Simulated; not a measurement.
## What other settings do to the phonons of B2Pd (built on the sites of a database entry of Ga2Pt)

Aim: a phonon run on B2Pd (built on the sites of a database entry of Ga2Pt) at the usual settings, then tests of other inputs against it.

Main program and level: unnamed code; DFT PBEsol, scalar-relativistic, plane waves, norm-conserving pseudopotentials.

The structure was built from a prototype and need not be the compound's stable phase.

### 1. The structure

The structure is cubic, space group Fm-3m (No. 225). Conventional cell: a = 5.006 Å, b = 5.006 Å, c = 5.006 Å, α = 90.00°, β = 90.00°, γ = 90.00°. B has 4 Pd at 2.17 Å nearest. Nearest to Pd lie 8 B at 2.17 Å. Farther neighbours are not listed.

### 2. Linear response at the zone centre

The cell comes from relaxations at this level that are not shown. The zone centre comes first: it holds the modes that light can see, as far as symmetry allows. No field response is asked, since the mesh shows no gap.

File input.yaml:

```yaml
crystal:
  lattice:
    - [0.0, 2.5027582936, 2.5027582936]
    - [2.5027582936, 0.0, 2.5027582936]
    - [2.5027582936, 2.5027582936, 0.0]
  atoms:
    - { symbol: B, position: [0.25, 0.25, 0.25] }
    - { symbol: B, position: [0.75, 0.75, 0.75] }
    - { symbol: Pd, position: [0.0, 0.0, 0.0] }
kpoints:
  mp_grid: { grid: [12, 12, 12] }
hamiltonian:
  xc: pbesol
  pseudopotentials: { kind: nc }
scf:
  occupations: { method: methfessel_paxton, width: 0.15 }
output:
  eigenvalues: true
phonons:
  method: dfpt
```

Command:

```
$ dft run input.yaml --threads 4 --pin off --max-ram 7168MiB --backend cpu --events-out ev --progress --plain --runs-dir out
```

Numbers of over 12 decimals in the logs are rounded to 6 here.

What it wrote:

```text
zone centre: on kpoints.mp_grid the ground state, and the responses unless they are solved on pairs of k-points, stand on 163 of the mesh's 1728 k-points, reduced under 8 symmetry operations, with k and −k counted as one. Each operation leaves every solved displacement unchanged or reverses it
Engine: dft, aarch64-unknown-linux-gnu
Pseudopotentials: kind: nc
Pseudopotential: B, nc, valence charge 3, recommended cutoff 1034.032677 eV (normal), B.nc.paw (PseudoDojo's, or run here from an input of PseudoDojo's: the run reads no file of this project's for it)
Pseudopotential: Pd, nc, valence charge 18, recommended cutoff 1115.666836 eV (normal), Pd.nc.paw (PseudoDojo's, or run here from an input of PseudoDojo's: the run reads no file of this project's for it)
Functional definition: PBEsol
  exchange = pbesol_x
  correlation = pbesol_c
Crystal: 3 atoms, lattice volume = 31.354 Å³
Basis set: ecut = 1115.666836 eV, 2685 PW (Γ), exchange–correlation on 80×80×80 points (8 copies of the dense FFT grid, shifted against one another)
Bands: 16, of which v1, the nominal top of the filled ones, is band 12 counted from 1 (11 counted from 0)
Symmetry: 48 space group operations
k-points: 163 of 1728 (irreducible under 8 space group operations, time reversal used)
Non-local potential: B, projectors of the file, l = 0: 2, l = 1: 2
Non-local potential: Pd, projectors of the file, l = 0: 2, l = 1: 2, l = 2: 2
Initial density: superposition of atomic densities (chi_scale 0.1, normalization cell, long waves kept (reshape's long-wave potential 0.00 eV rms))
Initial wavefunctions: pseudopotential atomic-orbital guess
Functional: x = pbesol(κ = 0.804, μ = 0.123457), c = pbesol(β = 0.046)
SCF iter   1: F=—  HF=-3833.009264 eV  |F-HF|=—  |Δ(HF+E_count)|=         —  Δρ=2.85e-1  dr2=3.22e1  ethr=3.10e-3  ⟨swp⟩=7.5  Hψ=16251  notcnv=0
preconditioner: auto → Kerker (q_TF=auto, 2.609 Å⁻¹)  [metal: Δε(μ)=0.057 eV  Ē_g=8.389 eV  σ=0.150 eV  W_gap=0.31  n_scr=14 (ndim 8)  ℏωp=26.5 eV  f_vac=0.000  D(μ)=1.83/eV (n_scr^D=14)]
SCF iter   2: F=—  HF=-3827.581759 eV  |F-HF|=—  |Δ(HF+E_count)|=    5.43e0  S|Δr|=    0.00e0  Δρ=8.14e-2  dr2=9.67e-1  ethr=3.10e-3  ⟨swp⟩=6.1  Hψ=9559  notcnv=0  defer=17
preconditioner: auto → none  [insulator: Δε(μ)=0.132 eV  Ē_g=9.479 eV  σ=0.150 eV  W_gap=0.64  n_scr=14 (ndim 8)  ℏωp=26.5 eV  f_vac=0.000  D(μ)=0.67/eV (n_scr^D=0)  ε∞_Penn≈8.8]
SCF iter   3: F=—  HF=-3827.339525 eV  |F-HF|=—  |Δ(HF+E_count)|=   2.42e-1  S|Δr|=    0.00e0  Δρ=2.52e-2  dr2=4.91e-2  ethr=3.10e-3  ⟨swp⟩=3.9  Hψ=7121  notcnv=0  defer=49
SCF iter   4: F=—  HF=-3827.327942 eV  |F-HF|=—  |Δ(HF+E_count)|=   1.16e-2  S|Δr|=    0.00e0  Δρ=4.10e-3  dr2=3.14e-3  ethr=2.05e-4  ⟨swp⟩=2.7  Hψ=5334  notcnv=0  defer=46
SCF iter   5: F=—  HF=-3827.327544 eV  |F-HF|=—  |Δ(HF+E_count)|=   3.97e-4  S|Δr|=    0.00e0  Δρ=5.91e-4  dr2=1.09e-4  ethr=1.31e-5  ⟨swp⟩=2.1  Hψ=3408  notcnv=0  defer=46
SCF iter   6: F=—  HF=-3827.327533 eV  |F-HF|=—  |Δ(HF+E_count)|=   1.18e-5  S|Δr|=    0.00e0  Δρ=1.44e-4  dr2=5.29e-6  ethr=4.54e-7  ⟨swp⟩=3.4  Hψ=5347  notcnv=0  defer=46
SCF iter   7: F=—  HF=-3827.327529 eV  |F-HF|=—  |Δ(HF+E_count)|=   3.87e-6  S|Δr|=    0.00e0  Δρ=6.87e-6  dr2=4.62e-9  ethr=2.21e-8  ⟨swp⟩=3.0  Hψ=4954  notcnv=0  defer=46
SCF iter   8: F=—  HF=-3827.327530 eV  |F-HF|=—  |Δ(HF+E_count)|=   1.13e-6  S|Δr|=    0.00e0  Δρ=1.58e-6  dr2=9.75e-10  ethr=1.93e-11  ⟨swp⟩=3.4  Hψ=6393  notcnv=0  defer=46
SCF iter   9: F=-3827.327530 eV  HF=-3827.327530 eV  |F-HF|=6.82e-12  |Δ(HF+E_count)|=  1.97e-10  S|Δr|=    0.00e0  Δρ=2.19e-7  dr2=9.37e-12  ethr=1.00e-12  ⟨swp⟩=13.1  Hψ=23323  notcnv=0
SCF 1 converged in 9 iterations: F = -3827.327530 eV  dr2 = 9.37e-12
DFPT response loops at Γ: preconditioner auto → Kerker (q_TF=auto, 2.609 Å⁻¹) (partly filled bands, converged f_vac=0.003); β = 1.00, the filter's whole step (`scf.mixing.beta` (0.50) is not read by the response loops under this deck's `scf.mixing.preconditioner`; to damp them name `kerker` or `kerker_dos`, under which they read `scf.mixing.beta`, and type it under 1.00, their step now; both keys bind the ground state too); Broyden in place of MSR1
SCF converged after 9 iterations
Stability not checked: this state was not tested for a lower state beside it, because cold or Methfessel-Paxton smearing, or corrected tetrahedra, fill the levels in a way that the test cannot read (fill_not_monotonic; see scf.lower_state_search)
Free energy (F): -3827.327530 eV
Harris-Foulkes:  -3827.327530 eV  (|F-HF|=6.82e-12)
Internal energy: -3827.329624 eV  (E = F + TS)
E sigma→0 (E₀):  -3827.328054 eV
Entropy (-TS):   0.002095 eV (0.698 meV/atom)
Fermi energy:    14.257622 eV
--- Per-component energies (eV) ---
  E_band       = -224.098149
  E_kinetic    = 1328.689049
  E_local      = -3041.562234  (includes V_loc(G=0)·N_el)
  E_nonlocal   = 39.360591
  E_hartree    = 999.698237
  E_xc         = -620.739235
  E_vxc        = -549.981954  (∫ρ·V_xc dr)
  E_ewald      = -2532.776033
  E_smearing   = 0.002095  (= −TS)
  E_closure    = 0.000000  (closes the sum)
  Σ components = -3827.327530   (vs F -3827.327530, Δ=0.00e0)
--- Band table (eV; the first three rows and the last of 163) ---
  k-point 0: bands = [... 8 lower, 10.1132, 10.1132, 15.1583, 18.8945, 18.8945, 18.8945, 19.4141, 19.4141]
  k-point 1: bands = [... 8 lower, 10.0812, 10.0812, 15.3124, 18.1110, 18.6020, 18.6020, 19.3394, 19.4044]
  k-point 2: bands = [... 8 lower, 10.0155, 10.0155, 15.4628, 16.7312, 17.8347, 17.8347, 19.2131, 19.4471]
  k-point 162: bands = [... 8 lower, 9.7665, 10.7853, 10.7853, 11.2374, 13.2913, 19.3030, 19.3030, 20.9342]
--- Phonons (Γ-DFPT): 2 representative perturbations + reference, on 163 of 1728 k-points (Σ response iterations 6) ---
  k mesh reduced under 8 symmetry operations, with k and −k counted as one. Each operation leaves every solved displacement unchanged or reverses it
  ASR residual: 5.868e-4 → 0.000e0 eV/Å²; symmetrization residual: 1.190e-5 eV/Å²
  ASR residual per site (eV/Å²): 2.46e-5 2.46e-5 5.87e-4
  Γ frequencies (cm⁻¹): 0.00 0.00 0.00 200.31 200.31 200.31 382.63 382.63 382.63
  non-analytic LO–TO correction: not included (Born effective charges unavailable; polar crystals: no LO–TO splitting at Γ)
```

Elapsed: 18 s, on 4 threads of Arm Neoverse V2, shared host; peak memory 0.99 GiB.

This step gave:

| Quantity | Value |
| --- | --- |
| volume per atom | 10.45 Å³ |
| gap on the k-mesh | 0 eV |
| sum-rule residual before enforcement | 5.87e-4 eV/Å² |
| point group | m-3m |
| highest optical mode at the zone centre (no LO-TO term) | 382.6 cm⁻¹ |
| lowest optical zone-centre mode | 200.3 cm⁻¹ |

Patterns of degenerate modes are one choice out of their space. The modes at Γ (shares of kinetic energy by element, %):

```
mode  frequency (cm⁻¹)  symmetry  B %  Pd %
   1               0.0  acoustic   17    83
   2               0.0  acoustic   17    83
   3               0.0  acoustic   17    83
   4             200.3       T2g  100     0
   5             200.3       T2g  100     0
   6             200.3       T2g  100     0
   7             382.6       T1u   83    17
   8             382.6       T1u   83    17
   9             382.6       T1u   83    17
```

Displacements in mode 4 (200.3 cm⁻¹), the largest set to 1:
```
B1  -0.19  1.00  0.17
B2   0.19 -1.00 -0.17
Pd3  0.00  0.00  0.00
```

Displacements in mode 7 (382.6 cm⁻¹), the largest set to 1:
```
B1   0.00 -0.36  1.00
B2   0.00 -0.36  1.00
Pd3  0.00  0.07 -0.20
```

Before it was imposed, the acoustic sum rule was missed by 5.9e-4 eV/Å². Small misses are needed for a sound result but don't prove that mesh and cutoff are converged. The lowest optical mode is real, 200 cm⁻¹.

### 3. Phonons on a q mesh

Stability and thermal properties need the whole zone. Linear response on a 4×4×4 q mesh gives force constants as far as a supercell of that size would.

input.yaml, as its differences from that of step 2:

```diff
@@ -20 +20,8 @@
   method: dfpt
+  qmesh: [4, 4, 4]
+  temperatures: { t_max: 1000, t_step: 50 }
+  qpath:
+    path:
+      - [[0.0, 0.0, 0.0], [0.5, 0.0, 0.5], [0.625, 0.25, 0.625]]
+      - [[0.375, 0.375, 0.75], [0.0, 0.0, 0.0], [0.5, 0.5, 0.5], [0.5, 0.25, 0.75], [0.5, 0.0, 0.5]]
+    npoints: 10
```

What it wrote:

```text
Warning: phonons: the dynamical matrix that this run interpolates holds no multipole term above the dipole-dipole one, and a site of this crystal is no centre of inversion, so its interpolated transverse optical and acoustic branches and sound speeds can stay off near Gamma, and the density of states and the thermodynamics with them. What a run solves at a wave vector of phonons.qpoints, Gamma apart, where the deck admits one, is free of this, and under fd what a larger phonons.supercell samples
[...]
Crystal: 3 atoms, lattice volume = 31.354 Å³
Basis set: ecut = 1115.666836 eV, 2685 PW (Γ), exchange–correlation on 80×80×80 points (8 copies of the dense FFT grid, shifted against one another)
Bands: 16, of which v1, the nominal top of the filled ones, is band 12 counted from 1 (11 counted from 0)
Symmetry: 48 space group operations
k-points: 72 of 1728
[...]
SCF iter   1: F=—  HF=-3833.009312 eV  |F-HF|=—  |Δ(HF+E_count)|=         —  Δρ=2.85e-1  dr2=3.22e1  ethr=3.10e-3  ⟨swp⟩=7.5  Hψ=7149  notcnv=0
[...]
SCF iter   9: F=-3827.327530 eV  HF=-3827.327530 eV  |F-HF|=6.37e-12  |Δ(HF+E_count)|=  1.85e-10  S|Δr|=    0.00e0  Δρ=2.16e-7  dr2=9.28e-12  ethr=1.00e-12  ⟨swp⟩=13.1  Hψ=10276  notcnv=0
SCF 1 converged in 9 iterations: F = -3827.327530 eV  dr2 = 9.28e-12
[...]
iter 1 solved again at ethr=1.54e-8 eV; its pass at ethr=3.10e-3 eV (dr2=3.70e-6 eV) is discarded
SCF iter   1: F=—  HF=-3827.327530 eV  |F-HF|=—  |Δ(HF+E_count)|=         —  Δρ=4.54e-7  dr2=3.98e-11  ethr=1.54e-8  ⟨swp⟩=6.5  Hψ=13383  notcnv=0
eigensolver tolerance schedule: the retry pair's looser diagonalisation over-reported the residual by 92868.71 of it (diagonalisation noise at 0.86 of the residual, at the tolerance the schedule requests for it); recorded, not acted on — ethr = c·dr2/N_el stays at c = 1.0e-1
[...]
SCF iter   2: F=—  HF=-3827.327530 eV  |F-HF|=—  |Δ(HF+E_count)|=   4.36e-7  S|Δr|=    0.00e0  Δρ=2.02e-7  dr2=3.88e-12  ethr=1.00e-12  ⟨swp⟩=7.4  Hψ=8015  notcnv=0
SCF iter   3: F=-3827.327530 eV  HF=-3827.327530 eV  |F-HF|=4.55e-13  |Δ(HF+E_count)|=  4.55e-13  S|Δr|=    0.00e0  Δρ=1.18e-7  dr2=1.17e-12  ethr=1.00e-12  ⟨swp⟩=1.5  Hψ=2837  notcnv=0
SCF 2 converged in 3 iterations: F = -3827.327530 eV  dr2 = 1.17e-12
phonons: the bands overlap, so this run is a metal and interpolates without the dipole-dipole term. If the crystal is really an insulator or semiconductor, its LO-TO splitting is missing
NSCF: frozen V_eff on 72 k-points
[...]
DFPT response loops at q = (0, 0, 0) (fractional): preconditioner auto → Kerker (q_TF=auto, 2.609 Å⁻¹) (partly filled bands, converged f_vac=0.003); β = 1.00, the filter's whole step (`scf.mixing.beta` (0.50) is not read by the response loops under this deck's `scf.mixing.preconditioner`; to damp them name `kerker` or `kerker_dos`, under which they read `scf.mixing.beta`, and type it under 1.00, their step now; both keys bind the ground state too); Broyden in place of MSR1
[...]
phonons.qmesh, q = [0.0000, 0.2500, -0.5000]: its response loops start from zero, take more passes and end by a threshold: the memory limit or budget leaves too little room for the subspace of the ground state's own states beside the solves, or none could be made (phonons.method)
[...]
SCF converged after 9 iterations
[...]
Free energy (F): -3827.327530 eV
[...]
Internal energy: -3827.329624 eV  (E = F + TS)
E sigma→0 (E₀):  -3827.328054 eV
Entropy (-TS):   0.002095 eV (0.698 meV/atom)
Fermi energy:    14.257622 eV
[...]
--- Band table (eV; the first three rows and the last of 72) ---
  k-point 0: bands = [... 8 lower, 10.1132, 10.1132, 15.1583, 18.8945, 18.8945, 18.8945, 19.4141, 19.4141]
  k-point 1: bands = [... 8 lower, 10.0812, 10.0812, 15.3124, 18.1110, 18.6020, 18.6020, 19.3394, 19.4044]
  k-point 2: bands = [... 8 lower, 10.0155, 10.0155, 15.4628, 16.7312, 17.8347, 17.8347, 19.2131, 19.4471]
  k-point 71: bands = [... 8 lower, 9.7665, 10.7853, 10.7853, 11.2374, 13.2913, 19.3030, 19.3030, 20.9342]
--- Phonons (Γ-DFPT): 2 representative perturbations + reference (Σ response iterations 5) ---
  ASR residual: 5.037e-4 → 0.000e0 eV/Å²; symmetrization residual: 1.877e-7 eV/Å²
  ASR residual per site (eV/Å²): 3.60e-5 3.60e-5 5.04e-4
  Γ frequencies (cm⁻¹): 0.00 0.00 0.00 200.31 200.31 200.31 382.63 382.63 382.63
--- Phonons (arbitrary-q DFPT): 8 irreducible q on the 4×4×4 mesh ---
  q = [0.0000, 0.0000, 0.0000] (star 1, of the zone-centre solve; hermiticity 3.88e-8, symmetrization 1.13e-14): -0.00 0.00 0.00 200.31 200.31 200.31 382.63 382.63 382.63
  q = [0.0000, 0.0000, 0.2500] (star 8, 2 solved perturbations on 936 of 1728 k-point pairs; hermiticity 1.50e-7, symmetrization 4.60e-13, the responses' own estimated error 3.8e-5 eV/Å²): -166.36 -126.11 -126.11 271.96 271.96 298.39 388.84 388.84 416.35
[...]
q = [0.0000, 0.2500, 0.2500] (star 6, 4 solved perturbations in 1608 linear systems a pass and spin channel, the states on 510 of 1728 k-point pairs; hermiticity 9.93e-8, symmetrization 6.13e-13, the responses' own estimated error 4.7e-5 eV/Å²): -185.63 -185.63 118.42 285.40 321.46 321.46 351.50 426.65 426.65
[...]
sum rule: each row above includes the acoustic sum rule's correction from the zone centre's row sums; it moved no ω² by more than (1.13 cm⁻¹)²
  mesh force constants: q→R imaginary residual 6.71e-18; ASR residual 5.037e-4 → 0.000e0 eV/Å²; symmetrization residual 6.217e-15 eV/Å²
  interpolated dispersion: 62 rows × 9 modes
  density of states and harmonic sums: on the 24×24×24 q-mesh, interpolated from the force constants of a 4×4×4 supercell (no non-analytic term)
  largest difference from the sums on the solved wave vectors: F 4.24e-3 eV, S 1.12e-5 and C_V 6.88e-6 eV/K
  zero-point energy: 0.143028 eV/cell   skipped modes (ω ≤ 0): 986, of them read as no rigid motion or as one in doubt: 983 (2.377e0 modes/cell left out, lowest -266.40 cm⁻¹)   left out of the sums: 2.64e-1 of the cell's modes: C_V's classical limit lies that fraction below 3 k_B per atom; for a crystal, a wire or a layer, F and S can be off by more, and a phonons.interpolated_qmesh denser along its periods is the remedy for the sampling
```

Wall time 13 min (4 threads); peak memory 5 GiB.

Numbers from this step:

| Quantity | Value |
| --- | --- |
| sum-rule residual before enforcement | 5.04e-4 eV/Å² |
| lowest frequency on the path | -266.4 cm⁻¹ |
| highest frequency on the path or at a solved wavevector | 488.3 cm⁻¹ |
| lowest mode on the q mesh (acoustic modes at Γ apart) | -266.4 cm⁻¹ |

Frequencies (cm⁻¹) solved at each irreducible wavevector; negative means imaginary. Frequencies by wavevector, by row:

| q in reciprocal lattice units | star | mode 1 | mode 2 | mode 3 | mode 4 | mode 5 | mode 6 | mode 7 | mode 8 | mode 9 |
| --- | --- | --- | --- | --- | --- | --- | --- | --- | --- | --- |
| 0 0 0 | 1 | 0 | 0 | 0 | 200.3 | 200.3 | 200.3 | 382.6 | 382.6 | 382.6 |
| 0 0 0.25 | 8 | -166.4 | -126.1 | -126.1 | 272 | 272 | 298.4 | 388.8 | 388.8 | 416.4 |
| 0 0 -0.5 | 4 | -123 | -123 | -100.8 | 347.1 | 369.7 | 369.7 | 401.5 | 401.5 | 462.2 |
| 0 0.25 0.25 | 6 | -185.6 | -185.6 | 118.4 | 285.4 | 321.5 | 321.5 | 351.5 | 426.6 | 426.6 |
| 0 0.25 -0.5 | 24 | -231.6 | -178 | 109 | 324.1 | 333.9 | 334.8 | 370.4 | 439 | 460.1 |
| 0 0.25 -0.25 | 12 | -146.9 | -140.8 | -104.5 | 344.7 | 348.3 | 354.1 | 395.8 | 435.4 | 447.4 |
| 0 -0.5 -0.5 | 3 | -193.7 | -193.7 | 174.8 | 337.9 | 337.9 | 342.1 | 400.8 | 466.1 | 466.1 |
| 0.25 -0.5 -0.25 | 6 | -266.4 | 73.8 | 73.8 | 338.3 | 363 | 364.9 | 407.7 | 407.7 | 488.3 |

Symmetry leaves 8 wavevectors to solve. The lowest mode among them, the acoustic zeros apart, lies at q = (0.25, -0.5, -0.25) and is imaginary, 266.4i cm⁻¹, so the energy falls along it.

(Part 1 of 2 ends here.)

[Logs are printed without paths, hosts, clocks, repeated set-up lines and the standing remarks that a program may print on its own settings, such as how far it seeks lower states.]

[Hosts, paths, dates, database ids (printed as entryN), source tags and the programs' standing remarks are cut or masked in the printed files.]
